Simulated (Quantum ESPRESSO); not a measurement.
# CoSi2(111), 3 trilayers against a metal electrode, stepped through the charge of the slab, part 2 of 4

What law, if any, do the results for CoSi2(111), 3 trilayers against a metal electrode follow against the charge of the slab?

Quantum ESPRESSO 7.5; plane-wave DFT, PBE, GBRV ultrasoft pseudopotentials.

So far. Step 2 (Relaxing cell and ions of the reference):  The last row is no step: it is a fresh SCF in the final cell with a new plane-wave basis, +0 meV from the row before.

**3. Relaxation with pw.x of the reference**

What the set-up leaves free in this member is relaxed.

System of this step: CoSi2(111), 3 trilayers. The cell holds 9 atoms: 6 Si and 3 Co. Cell: a = 3.787 Å, b = 3.787 Å, c = 22.723 Å, α = 90.0°, β = 90.0°, γ = 120.0°. It derives from CoSi2. Vacuum lies along c.

ref.relax.in reads:

```
&control
  prefix = 'ref.relax'
  outdir = './out'
  pseudo_dir = './pseudo'
  nstep = 40
  forc_conv_thr = 0.001
  calculation = 'relax'
/
&system
  ibrav = 0
  nat = 9
  ntyp = 2
  ecutwfc = 40
  ecutrho = 200
  occupations = 'smearing'
  smearing = 'mv'
  degauss = 0.02
/
&electrons
  conv_thr = 1e-08
  mixing_beta = 0.4
  electron_maxstep = 120
  mixing_mode = 'local-TF'
/
&ions
/
ATOMIC_SPECIES
  Si  28.0850  si_pbe_v1.uspp.F.UPF
  Co  58.9332  co_pbe_v1.2.uspp.F.UPF
CELL_PARAMETERS angstrom
  3.78696189100000 0.00000000000000 0.00000000000000
  -1.89348094550000 3.27960519997588 0.00000000000000
  0.00000000000000 0.00000000000000 22.72278627677413
ATOMIC_POSITIONS crystal
  Si  0.666666666700 0.333333333300 0.329866167123
  Co  0.000000000000 0.000000000000 0.363892933698
  Si  0.333333333300 0.666666666700 0.397919700274
  Si  0.000000000000 0.000000000000 0.465973233425
  Co  0.333333333300 0.666666666700 0.500000000000
  Si  0.666666666700 0.333333333300 0.534026766575
  Si  0.333333333300 0.666666666700 0.602080299726
  Co  0.666666666700 0.333333333300 0.636107066302
  Si  0.000000000000 0.000000000000 0.670133832877
K_POINTS automatic
  12 12 1 0 0 0
```

The run is started by

```
> OMP_NUM_THREADS=1 mpirun -n 4 pw.x -nk 4 -in ref.relax.in > ref.relax.out
```

Output:

```text
[banner, memory and clock lines left out]
Program PWSCF v.7.5 starts

          URL

     Message from routine setup:
     using ibrav=0 with symmetry is DISCOURAGED, use correct ibrav instead

     G-vector sticks info

     bravais-lattice index     =            0
     lattice parameter (alat)  =       7.1563  a.u.
     unit-cell volume          =    1904.4549 (a.u.)^3
     number of atoms/cell      =            9
     number of atomic types    =            2
     number of electrons       =        75.00
     number of Kohn-Sham states=           46
     kinetic-energy cutoff     =      40.0000  Ry
     charge density cutoff     =     200.0000  Ry
     scf convergence threshold =      1.0E-08
     mixing beta               =       0.4000
     number of iterations used =            8  local-TF  mixing
     energy convergence thresh.=      1.0E-04
     force convergence thresh. =      1.0E-03
     Exchange-correlation= SLA  PW   PBE  PBE
                           (   1   4   3   4   0   0   0)
     nstep                     =           40

     celldm(1)=   7.156321  celldm(2)=   0.000000  celldm(3)=   0.000000
     celldm(4)=   0.000000  celldm(5)=   0.000000  celldm(6)=   0.000000

     crystal axes: (cart. coord. in units of alat)
               a(1) = (   1.000000   0.000000   0.000000 )
               a(2) = (  -0.500000   0.866025   0.000000 )
               a(3) = (   0.000000   0.000000   6.000268 )

     reciprocal axes: (cart. coord. in units 2 pi/alat)
               b(1) = (  1.000000  0.577350 -0.000000 )
               b(2) = (  0.000000  1.154701  0.000000 )
               b(3) = (  0.000000 -0.000000  0.166659 )

     PseudoPot. # 1 for Si read from file:
     ./pseudo/si_pbe_v1.uspp.F.UPF
     Pseudo is Ultrasoft + core correction, Zval =  4.0
     Generated by new atomic code, or converted to UPF format
     Using radial grid of  899 points,  6 beta functions with:
                l(1) =   0
                l(2) =   0
                l(3) =   1
                l(4) =   1
                l(5) =   2
                l(6) =   2
     Q(r) pseudized with  8 coefficients,  rinner =    0.900   0.900   0.900
                                                       0.900   0.900

     PseudoPot. # 2 for Co read from file:
     ./pseudo/co_pbe_v1.2.uspp.F.UPF
     Pseudo is Ultrasoft + core correction, Zval = 17.0
     Generated by new atomic code, or converted to UPF format
     Using radial grid of  863 points,  6 beta functions with:
                l(1) =   0
                l(2) =   0
                l(3) =   1
                l(4) =   1
                l(5) =   2
                l(6) =   2
     Q(r) pseudized with  8 coefficients,  rinner =    1.200   1.200   1.200
                                                       1.200   1.200

     atomic species   valence    mass     pseudopotential
     Si                4.00    28.08500     Si( 1.00)
     Co               17.00    58.93320     Co( 1.00)

     12 Sym. Ops., with inversion, found ( 6 have fractional translation)

   Cartesian axes

     site n.     atom                  positions (alat units)
         1        Si     tau(   1) = (   0.5000000   0.2886751   1.9792854  )
         2        Co     tau(   2) = (   0.0000000   0.0000000   2.1834551  )
         3        Si     tau(   3) = (  -0.0000000   0.5773503   2.3876248  )
         4        Si     tau(   4) = (   0.0000000   0.0000000   2.7959643  )
         5        Co     tau(   5) = (  -0.0000000   0.5773503   3.0001340  )
         6        Si     tau(   6) = (   0.5000000   0.2886751   3.2043037  )
         7        Si     tau(   7) = (  -0.0000000   0.5773503   3.6126432  )
         8        Co     tau(   8) = (   0.5000000   0.2886751   3.8168129  )
         9        Si     tau(   9) = (   0.0000000   0.0000000   4.0209826  )

     number of k points=    19  Marzari-Vanderbilt smearing, width (Ry)=  0.0200
                       cart. coord. in units 2pi/alat
        k(    1) = (   0.0000000   0.0000000   0.0000000), wk =   0.0138889
        k(    2) = (   0.0000000   0.0962250   0.0000000), wk =   0.0833333
        k(    3) = (   0.0000000   0.1924501   0.0000000), wk =   0.0833333
        k(    4) = (   0.0000000   0.2886751   0.0000000), wk =   0.0833333
        k(    5) = (   0.0000000   0.3849002   0.0000000), wk =   0.0833333
        k(    6) = (   0.0000000   0.4811252   0.0000000), wk =   0.0833333
        k(    7) = (   0.0000000  -0.5773503   0.0000000), wk =   0.0416667
        k(    8) = (   0.0833333   0.1443376   0.0000000), wk =   0.0833333
        k(    9) = (   0.0833333   0.2405626   0.0000000), wk =   0.1666667
        k(   10) = (   0.0833333   0.3367877   0.0000000), wk =   0.1666667
        k(   11) = (   0.0833333   0.4330127   0.0000000), wk =   0.1666667
        k(   12) = (   0.0833333   0.5292377   0.0000000), wk =   0.1666667
        k(   13) = (   0.1666667   0.2886751   0.0000000), wk =   0.0833333
        k(   14) = (   0.1666667   0.3849002   0.0000000), wk =   0.1666667
        k(   15) = (   0.1666667   0.4811252   0.0000000), wk =   0.1666667
        k(   16) = (   0.1666667   0.5773503   0.0000000), wk =   0.0833333
        k(   17) = (   0.2500000   0.4330127   0.0000000), wk =   0.0833333
        k(   18) = (   0.2500000   0.5292377   0.0000000), wk =   0.1666667
        k(   19) = (   0.3333333   0.5773503   0.0000000), wk =   0.0277778

     Dense  grid:    90823 G-vectors     FFT dimensions: (  36,  36, 200)

     Smooth grid:    64967 G-vectors     FFT dimensions: (  30,  30, 180)

     Check: negative core charge=   -0.000011

     Initial potential from superposition of free atoms

     starting charge      71.9960, renormalised to      75.0000

     negative rho (up, down):  6.546E-04 0.000E+00
     Starting wfcs are   63 randomized atomic wfcs

     per-process dynamical memory:   101.8 Mb

     Self-consistent Calculation

     iteration #  1     ecut=    40.00 Ry     beta= 0.40
     Davidson diagonalization with overlap
     ethr =  1.00E-02,  avg # of iterations =  4.6

     negative rho (up, down):  9.967E-03 0.000E+00

     total energy              =    -945.56164534 Ry
     estimated scf accuracy    <      52.30622125 Ry

     iteration #  2     ecut=    40.00 Ry     beta= 0.40
     Davidson diagonalization with overlap
     ethr =  1.00E-02,  avg # of iterations =  5.2

     negative rho (up, down):  2.712E-03 0.000E+00

     total energy              =    -952.72651048 Ry
     estimated scf accuracy    <       7.36656454 Ry

     iteration #  3     ecut=    40.00 Ry     beta= 0.40
     Davidson diagonalization with overlap
[...]
iteration #  7     ecut=    40.00 Ry     beta= 0.40
     Davidson diagonalization with overlap
     ethr =  1.30E-09,  avg # of iterations =  2.0

     negative rho (up, down):  7.628E-04 0.000E+00

     total energy              =    -953.17172768 Ry
     estimated scf accuracy    <       0.00000024 Ry

     iteration #  8     ecut=    40.00 Ry     beta= 0.40
     Davidson diagonalization with overlap
     ethr =  3.19E-10,  avg # of iterations =  2.6

     negative rho (up, down):  7.821E-04 0.000E+00

     total energy              =    -953.17172770 Ry
     estimated scf accuracy    <       0.00000012 Ry

     iteration #  9     ecut=    40.00 Ry     beta= 0.40
     Davidson diagonalization with overlap
     ethr =  1.65E-10,  avg # of iterations =  1.2

     negative rho (up, down):  7.992E-04 0.000E+00

     total energy              =    -953.17172770 Ry
     estimated scf accuracy    <          9.4E-09 Ry

     iteration # 10     ecut=    40.00 Ry     beta= 0.40
     Davidson diagonalization with overlap
     ethr =  1.26E-11,  avg # of iterations =  3.9

     negative rho (up, down):  8.109E-04 0.000E+00

     total energy              =    -953.17172770 Ry
     estimated scf accuracy    <          5.1E-09 Ry

     iteration # 11     ecut=    40.00 Ry     beta= 0.40
     Davidson diagonalization with overlap
     ethr =  6.79E-12,  avg # of iterations =  2.0

     negative rho (up, down):  8.129E-04 0.000E+00

     total energy              =    -953.17172770 Ry
     estimated scf accuracy    <          2.6E-10 Ry

     iteration # 12     ecut=    40.00 Ry     beta= 0.40
     Davidson diagonalization with overlap
     ethr =  3.43E-13,  avg # of iterations =  4.9

     negative rho (up, down):  8.134E-04 0.000E+00

     total energy              =    -953.17172770 Ry
     estimated scf accuracy    <          2.4E-10 Ry

     iteration # 13     ecut=    40.00 Ry     beta= 0.40
     Davidson diagonalization with overlap
     ethr =  3.18E-13,  avg # of iterations =  1.8

     negative rho (up, down):  8.137E-04 0.000E+00

     End of self-consistent calculation

          k = 0.0000 0.0000 0.0000 (  8061 PWs)   bands (ev):

   -92.5744 -92.4424 -92.4424 -55.8939 -55.8939 -55.8871 -55.7839 -55.7839
   -55.7839 -55.7839 -55.7152 -55.7152 -10.5301  -9.5925  -8.0024  -5.6037
    -3.4012  -1.6571  -1.6571  -1.4294  -1.4294  -1.2938  -1.2938  -0.8361
    -0.5209   0.2997   0.2997   0.4579   0.4579   0.5726   0.7370   0.7370
     2.0909   2.5670   2.5670   3.8996   3.8996   4.0121   4.7561   4.9319
     5.0844   5.1856   5.1856   5.7485   5.7485   6.2307

          k = 0.0000 0.0962 0.0000 (  8127 PWs)   bands (ev):

   -92.5744 -92.4424 -92.4424 -55.8940 -55.8939 -55.8871 -55.7840 -55.7840
   -55.7839 -55.7839 -55.7152 -55.7152 -10.4369  -9.5009  -7.9104  -5.5451
    -3.3962  -1.9637  -1.6556  -1.5983  -1.4123  -1.4007  -1.2180  -0.6764
    -0.4828   0.1049   0.1897   0.3668   0.5070   0.5927   0.7362   0.7505
     2.0512   2.2254   2.4038   3.1348   3.5965   4.2442   4.3811   4.7239
     4.8930   4.9735   5.0495   5.8498   6.1501   6.1692

          k = 0.0000 0.1925 0.0000 (  8143 PWs)   bands (ev):

   -92.5744 -92.4424 -92.4424 -55.8944 -55.8940 -55.8871 -55.7843 -55.7843
   -55.7840 -55.7840 -55.7152 -55.7152 -10.1589  -9.2281  -7.6381  -5.3828
    -3.4659  -2.5916  -2.0650  -1.6525  -1.6410  -1.3533  -1.0240  -0.6382
    -0.4483  -0.2133   0.0199   0.1609   0.5166   0.6368   0.7495   0.8254
     1.5986   1.9508   2.0444   2.3873   3.0018   3.0827   4.0732   4.0863
     4.5408   4.8121   5.4313   6.1732   6.1735   6.5851

          k = 0.0000 0.2887 0.0000 (  8128 PWs)   bands (ev):

   -92.5744 -92.4424 -92.4424 -55.8949 -55.8941 -55.8870 -55.7848 -55.7848
   -55.7841 -55.7841 -55.7151 -55.7151  -9.7011  -8.7810  -7.1986  -5.1897
    -3.9185  -3.2834  -2.6363  -1.8870  -1.6034  -1.2835  -1.1807  -0.7419
    -0.5283  -0.2004  -0.0957   0.1278   0.4816   0.6979   0.7734   0.9189
     1.1158   1.5671   1.6522   1.8396   2.0831   2.3748   3.2243   3.8964
     4.3927   4.5650   5.5415   5.9058   6.3309   6.3755

          k = 0.0000 0.3849 0.0000 (  8154 PWs)   bands (ev):

   -92.5743 -92.4423 -92.4423 -55.8953 -55.8943 -55.8870 -55.7853 -55.7853
   -55.7842 -55.7842 -55.7151 -55.7151  -9.0734  -8.1744  -6.6308  -5.3721
    -4.5319  -4.0022  -3.1419  -2.0446  -1.5454  -1.5299  -1.2631  -0.8762
    -0.3921  -0.1430  -0.0769   0.2643   0.4592   0.5208   0.7597   0.8012
     0.8910   1.1787   1.2991   1.3191   1.7876   1.9126   2.4552   3.7748
     4.2186   4.2839   5.0209   5.8073   6.2668   6.2705

          k = 0.0000 0.4811 0.0000 (  8156 PWs)   bands (ev):

   -92.5743 -92.4423 -92.4423 -55.8957 -55.8944 -55.8870 -55.7857 -55.7857
   -55.7843 -55.7843 -55.7150 -55.7150  -8.2956  -7.4515  -6.3569  -5.9702
    -5.1682  -4.2327  -3.6117  -2.2509  -1.5751  -1.4732  -1.3114  -1.1300
    -0.1849  -0.0225   0.0759   0.2159   0.3499   0.4683   0.5429   0.5976
     0.8575   0.9160   1.0285   1.2870   1.5504   1.8229   1.9097   3.6757
     3.9849   4.0961   4.6030   5.7235   6.1730   6.1957

          k = 0.0000-0.5774 0.0000 (  8144 PWs)   bands (ev):

   -92.5743 -92.4423 -92.4423 -55.8958 -55.8944 -55.8869 -55.7858 -55.7858
   -55.7843 -55.7843 -55.7150 -55.7150  -7.5334  -7.2783  -6.6868  -6.2605
    -5.1205  -4.5640  -3.6865  -2.3479  -1.6015  -1.3937  -1.3897  -1.1776
    -0.2514   0.1234   0.1812   0.1986   0.3650   0.3877   0.4738   0.6751
     0.7304   0.9276   0.9322   1.0206   1.5126   1.6895   1.9432   3.5771
     3.8728   4.0445   4.4912   5.7005   6.0999   6.1695

          k = 0.0833 0.1443 0.0000 (  8135 PWs)   bands (ev):

   -92.5744 -92.4424 -92.4424 -55.8943 -55.8940 -55.8871 -55.7842 -55.7842
   -55.7840 -55.7840 -55.7152 -55.7152 -10.2513  -9.3187  -7.7282  -5.4340
    -3.4210  -2.3989  -1.8337  -1.7965  -1.5654  -1.2523  -1.1883  -0.5054
    -0.4896  -0.1477  -0.0665   0.3097   0.5184   0.6187   0.7634   0.7734
     1.8308   1.8560   2.1948   2.6629   2.9295   3.7026   3.8303   4.5669
     4.8539   4.9184   4.9657   6.0725   6.1932   6.5546

          k = 0.0833 0.2406 0.0000 (  8136 PWs)   bands (ev):

   -92.5744 -92.4424 -92.4424 -55.8947 -55.8941 -55.8871 -55.7846 -55.7846
   -55.7841 -55.7841 -55.7151 -55.7151  -9.8833  -8.9586  -7.3719  -5.2451
    -3.6453  -3.0460  -2.3558  -1.9426  -1.6018  -1.3911  -1.0420  -0.7370
    -0.4068  -0.3057  -0.2403   0.2727   0.5393   0.6495   0.7606   0.8798
     1.2703   1.5380   1.9558   2.1079   2.2571   2.6585   3.1574   4.3235
     4.6630   4.8988   5.4287   6.0198   6.1991   6.4709

          k = 0.0833 0.3368 0.0000 (  8107 PWs)   bands (ev):

   -92.5744 -92.4423 -92.4423 -55.8951 -55.8943 -55.8870 -55.7851 -55.7851
   -55.7842 -55.7842 -55.7151 -55.7151  -9.3402  -8.4308  -6.8642  -5.1452
    -4.2559  -3.7325  -2.9197  -1.9651  -1.8212  -1.5975  -1.0523  -0.8722
    -0.4659  -0.2663  -0.1606   0.3250   0.4637   0.6579   0.7408   0.8638
     1.0644   1.1375   1.2873   1.6426   1.9376   2.0838   2.5265   4.0004
     4.4027   4.6372   5.4717   5.7798   6.1209   6.5063

          k = 0.0833 0.4330 0.0000 (  8153 PWs)   bands (ev):

   -92.5743 -92.4423 -92.4423 -55.8955 -55.8944 -55.8870 -55.7855 -55.7855
   -55.7843 -55.7843 -55.7150 -55.7150  -8.6355  -7.7585  -6.2975  -5.6962
    -4.8156  -4.2455  -3.3849  -2.2685  -1.7723  -1.5952  -1.4299  -0.9096
    -0.2637  -0.1814  -0.0155   0.2006   0.3648   0.5134   0.6113   0.7050
     0.8319   0.9578   1.2360   1.3511   1.6232   1.9220   1.9930   3.7715
     4.1363   4.3358   4.9657   5.8608   5.9859   6.5456

          k = 0.0833 0.5292 0.0000 (  8150 PWs)   bands (ev):

   -92.5743 -92.4423 -92.4423 -55.8957 -55.8945 -55.8869 -55.7857 -55.7857
   -55.7844 -55.7844 -55.7150 -55.7150  -7.8040  -7.0904  -6.6556  -6.0208
    -5.1900  -4.4764  -3.6905  -2.3219  -1.8591  -1.8315  -1.3343  -0.9896
    -0.3376   0.0038   0.0930   0.2002   0.2649   0.4677   0.5296   0.6454
     0.7500   0.8949   1.0165   1.1439   1.5022   1.7709   2.0120   3.6168
     3.8079   4.2332   4.7617   5.9007   5.9
[key lines of the parts left out:]
the Fermi energy is     2.1666 ev
convergence has been achieved in  11 iterations
```

Wall time 8.5 min (4 MPI ranks of Arm Neoverse V1, shared host); peak memory 0.92 GiB; 34 min of CPU time.

Relaxation path:

```csv
step,energy less that of the first step (eV),largest force (eV/Å)
1,0.0000,0.5743
2,-0.0219,0.4703
3,-0.0402,0.3593
4,-0.0576,0.1967
5,-0.0644,0.0803
6,-0.0648,0.0680
7,-0.0651,0.0463
8,-0.0654,0.0236
```

The atoms that moved most (Å):

```csv
atom,dx,dy,dz,length
Si9,0.000,0.000,-0.071,0.071
Si1,0.000,0.000,0.071,0.071
Si4,0.000,0.000,-0.037,0.037
Si6,0.000,0.000,0.037,0.037
Co2,0.000,0.000,-0.034,0.034
Co8,0.000,0.000,0.034,0.034
Si3,0.000,0.000,-0.009,0.009
Si7,0.000,0.000,0.009,0.009
```

The relaxation lowers the energy by 7 meV an atom.

This step gave:

```
free energy  : -12968.5623 eV
Fermi energy : 2.167 eV
```

[end of part 2 of 4]

[Logs are printed without paths, hosts, clocks, repeated set-up lines and the standing remarks that a program may print on its own settings, such as how far it seeks lower states.]

[Hosts, paths, dates, database ids (printed as entryN), source tags and the programs' standing remarks are cut or masked in the printed files.]

[Maps of the electrostatic potential energy from the unnamed code leave out the sawtooth potential of an applied field or a dipole correction, so their vacuum need not be flat; planar profiles and work functions include it.]
